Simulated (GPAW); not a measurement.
# Near-edge structure at the Te K edge of TiTe2 (P-3m1)

What does one-electron theory with a core hole give for the Te K edge of TiTe2 (P-3m1)?

Calculated with GPAW 26.7.0; X-ray absorption from dipole matrix elements to empty bands, plane-wave PAW revPBE.

Most raw output is cut from this account.

## Step 1: Starting point

It takes space group P-3m1 (No. 164, trigonal). Conventional cell: a = 3.777 Å, b = 3.777 Å, c = 6.498 Å, α = 90.00°, β = 90.00°, γ = 120.00°. Nearest to Te lie 3 Ti at 2.77 Å. Nearest to Ti lie 6 Te at 2.77 Å. Farther neighbours and most contacts between anions are not listed.

Structure file:

```cif
data_structure
_symmetry_space_group_name_H-M 'P-3m1'
_symmetry_Int_Tables_number 164
_cell_length_a 3.7770
_cell_length_b 3.7770
_cell_length_c 6.4980
_cell_angle_alpha 90.000
_cell_angle_beta 90.000
_cell_angle_gamma 120.000
_cell_volume 80.28
loop_
_atom_site_label
_atom_site_type_symbol
_atom_site_symmetry_multiplicity
_atom_site_Wyckoff_symbol
_atom_site_fract_x
_atom_site_fract_y
_atom_site_fract_z
_atom_site_occupancy
Te1 Te 2 d 0.33333 0.66667 0.73720 1
Ti1 Ti 1 a 0.00000 0.00000 0.00000 1
```

## Step 2: Ground state of the crystal

A plain self-consistent run shows whether there is a gap, which decides the set-up of the core-hole run.

scf.py reads:

```python
import numpy as np
from ase import Atoms
from ase.parallel import parprint, paropen
from gpaw import GPAW, PW, FermiDirac, Mixer, MixerDif, setup_paths
from gpaw.test import gen
setup_paths.insert(0, '.')
gen('Te', name='nch1s', xcname='revPBE', corehole=(1, 0, 0), write_xml=True)
from gpaw.mpi import world
world.barrier()

atoms = Atoms('Te2Ti',
    cell=[[3.777, 0, 0],
     [-1.8885, 3.27097795, 0],
     [0, 0, 6.498]],
    scaled_positions=[[0.33333333, 0.66666667, 0.7372],
     [0.66666667, 0.33333333, 0.2628],
     [0, 0, 0]],
    pbc=True)
atoms.calc = calc = GPAW(legacy_gpaw=True, mode=PW(430), xc='revPBE', setups={0: 'nch1s'},
    kpts={'size': (8, 8, 4), 'gamma': True}, occupations=FermiDirac(0.05),
    charge=0, mixer=Mixer(0.1, 5, 50), maxiter=150,
    convergence={'density': 0.0001}, txt='scf.txt')
energy = atoms.get_potential_energy() + calc.get_reference_energy()
ef = calc.get_fermi_level()
out = dict(energy=energy, fermi=ef, forces=atoms.get_forces().tolist())
parprint(f'all-electron energy {energy:.4f} eV, Fermi level {ef:.4f} eV')
ev = np.array([[calc.get_eigenvalues(k, s) for k in range(len(calc.get_ibz_k_points()))] for s in range(calc.get_number_of_spins())])
out['homo'], out['lumo'], out['counts'] = ev[ev < ef].max(), ev[ev > ef].min(), sorted(set((ev < ef).sum((0, 2)).tolist()))
out['filled'] = (ev[:, 0] < ef).sum(1).tolist()
import json
with paropen('out.json', 'w') as f:
    json.dump(out, f)
```

On the command line:

```console
$ OMP_NUM_THREADS=1 mpirun -n 4 gpaw python scf.py
```

Elapsed: 6.8 s, on 4 MPI ranks of Arm Neoverse V2, shared host; peak memory 0.18 GiB.

The mesh shows no gap, so the system is treated as a metal and the core electron is put at the Fermi level (neutral cell).

## Step 3: Spectrum without a core hole, Te atom 1

This cheap baseline ignores the attraction of the hole: it shows the absorber's empty states as they are in the ground state. The data set with a hole of occupation 0 only carries the core orbital.

The absorber has 3 Ti at 2.77 Å (pyramidal, site symmetry 3m).

xas.py reads:

```python
import numpy as np
from ase import Atoms
from ase.parallel import parprint, paropen
from gpaw import GPAW, PW, FermiDirac, Mixer, MixerDif, setup_paths
from gpaw.test import gen
setup_paths.insert(0, '.')
gen('Te', name='nch1s', xcname='revPBE', corehole=(1, 0, 0), write_xml=True)
from gpaw.mpi import world
world.barrier()

atoms = Atoms('Te2Ti',
    cell=[[3.777, 0, 0],
     [-1.8885, 3.27097795, 0],
     [0, 0, 6.498]],
    scaled_positions=[[0.33333333, 0.66666667, 0.7372],
     [0.66666667, 0.33333333, 0.2628],
     [0, 0, 0]],
    pbc=True)
atoms.calc = calc = GPAW(legacy_gpaw=True, mode=PW(430), xc='revPBE', setups={0: 'nch1s'},
    kpts={'size': (10, 10, 5), 'gamma': True}, occupations=FermiDirac(0.1),
    charge=0, mixer=Mixer(0.1, 5, 50), maxiter=150,
    convergence={'density': 0.0001}, txt='scf.txt')
energy = atoms.get_potential_energy() + calc.get_reference_energy()
ef = calc.get_fermi_level()
out = dict(energy=energy, fermi=ef, forces=atoms.get_forces().tolist())
parprint(f'all-electron energy {energy:.4f} eV, Fermi level {ef:.4f} eV')
ev = np.array([[calc.get_eigenvalues(k, s) for k in range(len(calc.get_ibz_k_points()))] for s in range(calc.get_number_of_spins())])
out['homo'], out['lumo'], out['counts'] = ev[ev < ef].max(), ev[ev > ef].min(), sorted(set((ev < ef).sum((0, 2)).tolist()))
out['filled'] = (ev[:, 0] < ef).sum(1).tolist()

from ase.units import Ha
from gpaw.xas import dipole_matrix_elements
nb = int(calc.get_number_of_electrons() / 2) + 56
top, nb = nb, nb + 8 + nb // 12
nscf = calc.fixed_density(kpts={'size': (6, 6, 3), 'gamma': True}, nbands=nb,
    convergence={'bands': top, 'eigenstates': 1e-5}, maxiter=60, txt='nscf.txt')
cell = atoms.cell.array
ops = [cell.T @ U.T @ np.linalg.inv(cell.T) for U in nscf.wfs.kd.symmetry.op_scc]
E = np.arange(-25, 34, 0.1)
fwhm = np.interp(E, [4, 25], [9.89, 9.89])
Y, X, zero, highest = 0, 0, 1e9, 1e9
for spin in range(nscf.get_number_of_spins()):
    wfs = nscf.wfs
    A = dipole_matrix_elements(wfs.setups[0])
    eps = np.zeros((wfs.kd.nibzkpts, nb))
    d = np.zeros((3, A.shape[1], wfs.kd.nibzkpts, nb), complex)
    for kpt in wfs.kpt_u:
        if kpt.s == spin and 0 in kpt.P_ani:
            eps[kpt.k] = kpt.eps_n * Ha
            d[:, :, kpt.k] = (kpt.weight * wfs.nspins / 2) ** 0.5 * np.inner(A, kpt.P_ani[0])
    world.sum(eps)
    world.sum(d)
    T = np.einsum('amkn,bmkn->abkn', d, d.conj()).real
    T = sum(np.einsum('ai,ijkn,bj->abkn', R, T, R) for R in ops) / len(ops)
    empty = eps > ef
    zero, highest = min(zero, eps[empty].min()), min(highest, eps[:, top - 1].min())
    lines = [(eps, T, empty)] if spin == 0 else lines + [(eps, T, empty)]
for eps, T, empty in lines:
    f = np.einsum('aakn->akn', T).reshape(3, -1)
    x = eps.ravel() - zero
    w = np.interp(x, E, fwhm) / 2.35482
    g = np.exp(-0.5 * ((E[:, None] - x) / w) ** 2) / (w * (2 * np.pi) ** 0.5)
    Y = Y + (f * empty.ravel()) @ g.T
    X = X + (f * ~empty.ravel()) @ g.T
out.update(E=E.round(2).tolist(), xas=Y.tolist(), xes=X.tolist(), zero=zero, valid=highest - zero, nk=len(eps), nb=nb)
for i in range(0, len(E), 10):
    parprint(f'{E[i]:7.2f}', *(f'{v:10.3e}' for v in Y[:, i]))
import json
with paropen('out.json', 'w') as f:
    json.dump(out, f)
```

On the command line:

```console
$ OMP_NUM_THREADS=1 mpirun -n 4 gpaw python xas.py
```

Wall time 16 s (4 MPI ranks); peak memory 0.23 GiB.

The Te K spectrum, Te atom 1, no core hole (energy from the lowest empty level; intensity scaled to a mean of 1 over the first 20 eV; polarised curves are means over the symmetry-equivalent atoms):

| E (eV) | isotropic | ε ⊥ c | ε ∥ c |
| --- | --- | --- | --- |
| -2.0 | 0.40 | 0.41 | 0.38 |
| -1.4 | 0.46 | 0.47 | 0.44 |
| -0.8 | 0.52 | 0.53 | 0.50 |
| -0.2 | 0.58 | 0.60 | 0.55 |
| 0.4 | 0.64 | 0.65 | 0.61 |
| 1.0 | 0.70 | 0.71 | 0.67 |
| 1.6 | 0.75 | 0.76 | 0.72 |
| 2.2 | 0.80 | 0.81 | 0.78 |
| 2.8 | 0.84 | 0.85 | 0.82 |
| 3.4 | 0.88 | 0.88 | 0.87 |
| 4.0 | 0.91 | 0.91 | 0.91 |
| 4.6 | 0.94 | 0.94 | 0.94 |
| 5.2 | 0.97 | 0.97 | 0.97 |
| 5.8 | 0.99 | 0.99 | 1.00 |
| 6.4 | 1.02 | 1.01 | 1.03 |
| 7.0 | 1.04 | 1.03 | 1.05 |
| 7.6 | 1.06 | 1.05 | 1.07 |
| 8.2 | 1.07 | 1.07 | 1.09 |
| 8.8 | 1.09 | 1.08 | 1.11 |
| 9.4 | 1.11 | 1.10 | 1.12 |
| 10.0 | 1.12 | 1.12 | 1.13 |
| 10.6 | 1.13 | 1.13 | 1.13 |
| 11.2 | 1.14 | 1.14 | 1.13 |
| 11.8 | 1.14 | 1.14 | 1.13 |
| 12.4 | 1.14 | 1.14 | 1.12 |
| 13.0 | 1.13 | 1.14 | 1.12 |
| 13.6 | 1.12 | 1.13 | 1.10 |
| 14.2 | 1.11 | 1.12 | 1.09 |
| 14.8 | 1.09 | 1.10 | 1.07 |
| 15.4 | 1.07 | 1.09 | 1.05 |
| 16.0 | 1.06 | 1.07 | 1.03 |
| 16.6 | 1.04 | 1.05 | 1.01 |
| 17.2 | 1.02 | 1.03 | 1.00 |
| 17.8 | 1.00 | 1.01 | 0.98 |
| 18.4 | 0.98 | 0.99 | 0.97 |
| 19.0 | 0.97 | 0.97 | 0.97 |
| 19.6 | 0.96 | 0.96 | 0.96 |
| 20.2 | 0.96 | 0.95 | 0.97 |
| 20.8 | 0.96 | 0.95 | 0.97 |
| 21.4 | 0.96 | 0.95 | 0.98 |
| 22.0 | 0.96 | 0.95 | 0.99 |
| 22.6 | 0.97 | 0.95 | 1.00 |
| 23.2 | 0.98 | 0.96 | 1.02 |
| 23.8 | 0.99 | 0.97 | 1.03 |
| 24.4 | 1.01 | 0.99 | 1.05 |
| 25.0 | 1.02 | 1.00 | 1.06 |
| 25.6 | 1.04 | 1.02 | 1.08 |
| 26.2 | 1.05 | 1.04 | 1.09 |
| 26.8 | 1.07 | 1.06 | 1.10 |
| 27.4 | 1.08 | 1.07 | 1.10 |
| 28.0 | 1.10 | 1.09 | 1.11 |
| 28.6 | 1.11 | 1.10 | 1.11 |
| 29.2 | 1.11 | 1.12 | 1.11 |
| 29.8 | 1.12 | 1.13 | 1.11 |
| 30.4 | 1.12 | 1.13 | 1.10 |
| 31.0 | 1.12 | 1.13 | 1.10 |
| 31.6 | 1.12 | 1.13 | 1.09 |

Main maxima below 27 eV (height): 11.8 eV (1.14). A K edge sees empty p states on the absorber.

The same matrix elements for filled bands give the Te K emission of Te atom 1 (ground-state approximation; energy from the lowest empty level, largest value 1):

| E (eV) | emission |
| --- | --- |
| -24.00 | 0.00 |
| -23.25 | 0.00 |
| -22.50 | 0.00 |
| -21.75 | 0.00 |
| -21.00 | 0.00 |
| -20.25 | 0.00 |
| -19.50 | 0.00 |
| -18.75 | 0.00 |
| -18.00 | 0.00 |
| -17.25 | 0.00 |
| -16.50 | 0.01 |
| -15.75 | 0.01 |
| -15.00 | 0.02 |
| -14.25 | 0.03 |
| -13.50 | 0.05 |
| -12.75 | 0.07 |
| -12.00 | 0.10 |
| -11.25 | 0.14 |
| -10.50 | 0.19 |
| -9.75 | 0.25 |
| -9.00 | 0.33 |
| -8.25 | 0.42 |
| -7.50 | 0.52 |
| -6.75 | 0.62 |
| -6.00 | 0.72 |
| -5.25 | 0.82 |
| -4.50 | 0.90 |
| -3.75 | 0.96 |
| -3.00 | 0.99 |
| -2.25 | 1.00 |
| -1.50 | 0.98 |
| -0.75 | 0.93 |
| 0.00 | 0.85 |
| 0.75 | 0.76 |
| 1.50 | 0.66 |
| 2.25 | 0.56 |
| 3.00 | 0.46 |

Emission maxima: -2.4 eV (1.00).

## Step 4: Reference energy of the supercell

The photon energy needs a difference of total energies, so the cell and mesh of the coming hole run are first run without a hole.

Edit scf.py of step 2 so:

```diff
@@ -10,12 +10,21 @@
 
-atoms = Atoms('Te2Ti',
-    cell=[[3.777, 0, 0],
-     [-1.8885, 3.27097795, 0],
-     [0, 0, 6.498]],
-    scaled_positions=[[0.33333333, 0.66666667, 0.7372],
-     [0.66666667, 0.33333333, 0.2628],
-     [0, 0, 0]],
+atoms = Atoms('Te8Ti4',
+    cell=[[-1.8885, -3.27097795, -6.498],
+     [1.8885, 3.27097795, -6.498],
+     [7.554, 0, 0]],
+    scaled_positions=[[0.29806667, 0.96473333, 0.83333333],
+     [0.79806667, 0.46473333, 0.83333333],
+     [0.29806667, 0.96473333, 0.33333333],
+     [0.79806667, 0.46473333, 0.33333333],
+     [0.70193333, 0.03526667, 0.16666667],
+     [0.20193333, 0.53526667, 0.16666667],
+     [0.70193333, 0.03526667, 0.66666667],
+     [0.20193333, 0.53526667, 0.66666667],
+     [0, 0, 0],
+     [0.5, 0.5, 0],
+     [0, 0, 0.5],
+     [0.5, 0.5, 0.5]],
     pbc=True)
 atoms.calc = calc = GPAW(legacy_gpaw=True, mode=PW(430), xc='revPBE', setups={0: 'nch1s'},
-    kpts={'size': (8, 8, 4), 'gamma': True}, occupations=FermiDirac(0.05),
+    kpts={'size': (3, 3, 3), 'gamma': True}, occupations=FermiDirac(0.1),
     charge=0, mixer=Mixer(0.1, 5, 50), maxiter=150,
```

On the command line:

```console
$ OMP_NUM_THREADS=1 mpirun -n 4 gpaw python scf.py
```

Elapsed: 46 s, on 4 MPI ranks; peak memory 0.32 GiB.

Reference energy: -1571344.813 eV with the cores included.

## Step 5: Spectrum with XCH, Te atom 1

The holes are 7.5 Å apart. In GPAW the data set carries the hole's charge, so charge=0 means a charged cell and charge=-1 a neutral one. The excited electron is kept in the cell, where it fills the lowest empty states and screens the hole. After the field has converged, empty bands are computed with the density fixed and the dipole matrix elements are summed.

Edit xas.py of step 3 so:

```diff
@@ -6,3 +6,3 @@
 setup_paths.insert(0, '.')
-gen('Te', name='nch1s', xcname='revPBE', corehole=(1, 0, 0), write_xml=True)
+gen('Te', name='fch1s', xcname='revPBE', corehole=(1, 0, 1), write_xml=True)
 from gpaw.mpi import world
@@ -10,13 +10,22 @@
 
-atoms = Atoms('Te2Ti',
-    cell=[[3.777, 0, 0],
-     [-1.8885, 3.27097795, 0],
-     [0, 0, 6.498]],
-    scaled_positions=[[0.33333333, 0.66666667, 0.7372],
-     [0.66666667, 0.33333333, 0.2628],
-     [0, 0, 0]],
+atoms = Atoms('Te8Ti4',
+    cell=[[-1.8885, -3.27097795, -6.498],
+     [1.8885, 3.27097795, -6.498],
+     [7.554, 0, 0]],
+    scaled_positions=[[0.29806667, 0.96473333, 0.83333333],
+     [0.79806667, 0.46473333, 0.83333333],
+     [0.29806667, 0.96473333, 0.33333333],
+     [0.79806667, 0.46473333, 0.33333333],
+     [0.70193333, 0.03526667, 0.16666667],
+     [0.20193333, 0.53526667, 0.16666667],
+     [0.70193333, 0.03526667, 0.66666667],
+     [0.20193333, 0.53526667, 0.66666667],
+     [0, 0, 0],
+     [0.5, 0.5, 0],
+     [0, 0, 0.5],
+     [0.5, 0.5, 0.5]],
     pbc=True)
-atoms.calc = calc = GPAW(legacy_gpaw=True, mode=PW(430), xc='revPBE', setups={0: 'nch1s'},
-    kpts={'size': (10, 10, 5), 'gamma': True}, occupations=FermiDirac(0.1),
-    charge=0, mixer=Mixer(0.1, 5, 50), maxiter=150,
+atoms.calc = calc = GPAW(legacy_gpaw=True, mode=PW(430), xc='revPBE', setups={0: 'fch1s'},
+    kpts={'size': (3, 3, 3), 'gamma': True}, occupations=FermiDirac(0.1),
+    charge=-1, mixer=Mixer(0.1, 5, 50), maxiter=150,
     convergence={'density': 0.0001}, txt='scf.txt')
@@ -32,5 +41,5 @@
 from gpaw.xas import dipole_matrix_elements
-nb = int(calc.get_number_of_electrons() / 2) + 56
+nb = int(calc.get_number_of_electrons() / 2) + 213
 top, nb = nb, nb + 8 + nb // 12
-nscf = calc.fixed_density(kpts={'size': (6, 6, 3), 'gamma': True}, nbands=nb,
+nscf = calc.fixed_density(kpts={'size': (3, 3, 3), 'gamma': True}, nbands=nb,
     convergence={'bands': top, 'eigenstates': 1e-5}, maxiter=60, txt='nscf.txt')
@@ -38,3 +47,3 @@
 ops = [cell.T @ U.T @ np.linalg.inv(cell.T) for U in nscf.wfs.kd.symmetry.op_scc]
-E = np.arange(-25, 34, 0.1)
+E = np.arange(-6, 34, 0.1)
 fwhm = np.interp(E, [4, 25], [9.89, 9.89])
```

On the command line:

```console
$ OMP_NUM_THREADS=1 mpirun -n 4 gpaw python xas.py
```

Wall time 5 min (4 MPI ranks); peak memory 0.56 GiB.

The Te K spectrum, Te atom 1, excited-electron core hole (neutral cell) (energy from the lowest empty level; intensity scaled to a mean of 1 over the first 20 eV; polarised curves are means over the symmetry-equivalent atoms):

| E (eV) | isotropic | ε ⊥ c | ε ∥ c |
| --- | --- | --- | --- |
| -2.0 | 0.35 | 0.37 | 0.31 |
| -1.5 | 0.39 | 0.41 | 0.35 |
| -1.0 | 0.44 | 0.46 | 0.40 |
| -0.5 | 0.49 | 0.50 | 0.45 |
| 0.0 | 0.53 | 0.55 | 0.50 |
| 0.5 | 0.58 | 0.60 | 0.55 |
| 1.0 | 0.63 | 0.64 | 0.60 |
| 1.5 | 0.67 | 0.68 | 0.65 |
| 2.0 | 0.71 | 0.72 | 0.70 |
| 2.5 | 0.76 | 0.76 | 0.74 |
| 3.0 | 0.80 | 0.80 | 0.79 |
| 3.5 | 0.83 | 0.83 | 0.83 |
| 4.0 | 0.87 | 0.87 | 0.88 |
| 4.5 | 0.90 | 0.90 | 0.92 |
| 5.0 | 0.94 | 0.93 | 0.95 |
| 5.5 | 0.97 | 0.96 | 0.98 |
| 6.0 | 0.99 | 0.98 | 1.02 |
| 6.5 | 1.02 | 1.01 | 1.04 |
| 7.0 | 1.05 | 1.04 | 1.07 |
| 7.5 | 1.07 | 1.06 | 1.09 |
| 8.0 | 1.09 | 1.09 | 1.11 |
| 8.5 | 1.11 | 1.11 | 1.12 |
| 9.0 | 1.13 | 1.12 | 1.14 |
| 9.5 | 1.14 | 1.14 | 1.14 |
| 10.0 | 1.15 | 1.15 | 1.15 |
| 10.5 | 1.16 | 1.16 | 1.15 |
| 11.0 | 1.16 | 1.17 | 1.15 |
| 11.5 | 1.16 | 1.17 | 1.15 |
| 12.0 | 1.16 | 1.17 | 1.14 |
| 12.5 | 1.16 | 1.17 | 1.14 |
| 13.0 | 1.15 | 1.16 | 1.13 |
| 13.5 | 1.14 | 1.15 | 1.11 |
| 14.0 | 1.12 | 1.13 | 1.10 |
| 14.5 | 1.11 | 1.12 | 1.09 |
| 15.0 | 1.09 | 1.10 | 1.07 |
| 15.5 | 1.08 | 1.09 | 1.06 |
| 16.0 | 1.06 | 1.07 | 1.05 |
| 16.5 | 1.05 | 1.06 | 1.04 |
| 17.0 | 1.04 | 1.04 | 1.03 |
| 17.5 | 1.03 | 1.03 | 1.02 |
| 18.0 | 1.02 | 1.02 | 1.02 |
| 18.5 | 1.01 | 1.01 | 1.02 |
| 19.0 | 1.01 | 1.01 | 1.02 |
| 19.5 | 1.01 | 1.00 | 1.02 |
| 20.0 | 1.01 | 1.00 | 1.03 |
| 20.5 | 1.02 | 1.00 | 1.04 |
| 21.0 | 1.02 | 1.01 | 1.06 |
| 21.5 | 1.03 | 1.01 | 1.07 |
| 22.0 | 1.04 | 1.02 | 1.08 |
| 22.5 | 1.05 | 1.03 | 1.10 |
| 23.0 | 1.07 | 1.05 | 1.11 |
| 23.5 | 1.08 | 1.06 | 1.13 |
| 24.0 | 1.10 | 1.07 | 1.14 |
| 24.5 | 1.11 | 1.09 | 1.15 |
| 25.0 | 1.13 | 1.11 | 1.16 |
| 25.5 | 1.14 | 1.12 | 1.17 |
| 26.0 | 1.15 | 1.14 | 1.18 |
| 26.5 | 1.17 | 1.16 | 1.18 |
| 27.0 | 1.18 | 1.17 | 1.19 |
| 27.5 | 1.19 | 1.18 | 1.19 |
| 28.0 | 1.19 | 1.19 | 1.19 |
| 28.5 | 1.19 | 1.20 | 1.18 |
| 29.0 | 1.20 | 1.21 | 1.18 |
| 29.5 | 1.19 | 1.21 | 1.17 |
| 30.0 | 1.19 | 1.20 | 1.16 |
| 30.5 | 1.18 | 1.19 | 1.15 |
| 31.0 | 1.16 | 1.18 | 1.13 |
| 31.5 | 1.15 | 1.16 | 1.12 |
| 32.0 | 1.13 | 1.14 | 1.10 |

Main maxima below 27 eV (height): 11.4 eV (1.16). 

## Step 6: Cell without a hole, the energy reference

The cell and mesh change for the next run, so it gets a reference energy of its own.

Edit scf.py of step 4 so:

```diff
@@ -10,21 +10,12 @@
 
-atoms = Atoms('Te8Ti4',
-    cell=[[-1.8885, -3.27097795, -6.498],
-     [1.8885, 3.27097795, -6.498],
-     [7.554, 0, 0]],
-    scaled_positions=[[0.29806667, 0.96473333, 0.83333333],
-     [0.79806667, 0.46473333, 0.83333333],
-     [0.29806667, 0.96473333, 0.33333333],
-     [0.79806667, 0.46473333, 0.33333333],
-     [0.70193333, 0.03526667, 0.16666667],
-     [0.20193333, 0.53526667, 0.16666667],
-     [0.70193333, 0.03526667, 0.66666667],
-     [0.20193333, 0.53526667, 0.66666667],
-     [0, 0, 0],
-     [0.5, 0.5, 0],
-     [0, 0, 0.5],
-     [0.5, 0.5, 0.5]],
+atoms = Atoms('Te2Ti',
+    cell=[[3.777, 0, 0],
+     [-1.8885, 3.27097795, 0],
+     [0, 0, 6.498]],
+    scaled_positions=[[0.33333333, 0.66666667, 0.7372],
+     [0.66666667, 0.33333333, 0.2628],
+     [0, 0, 0]],
     pbc=True)
 atoms.calc = calc = GPAW(legacy_gpaw=True, mode=PW(430), xc='revPBE', setups={0: 'nch1s'},
-    kpts={'size': (3, 3, 3), 'gamma': True}, occupations=FermiDirac(0.1),
+    kpts={'size': (6, 6, 3), 'gamma': True}, occupations=FermiDirac(0.1),
     charge=0, mixer=Mixer(0.1, 5, 50), maxiter=150,
```

On the command line:

```console
$ OMP_NUM_THREADS=1 mpirun -n 4 gpaw python scf.py
```

Elapsed: 5.1 s, on 4 MPI ranks; peak memory 0.18 GiB; 20 s of CPU time.

(Part 1 of 2 ends here.)

[Logs are printed without paths, hosts, clocks, repeated set-up lines and the standing remarks that a program may print on its own settings, such as how far it seeks lower states.]

[Hosts, paths, dates, database ids (printed as entryN), source tags and the programs' standing remarks are cut or masked in the printed files.]

[Lists of maxima count a maximum above −3 eV only where it reaches 4 % of the highest in the window and stands out from its surroundings by 2 % of it (1.5 % where it reaches 55 %); shoulders and weaker maxima are passed over, and of the rest the first, up to two pre-edge ones and the few strongest are named.]
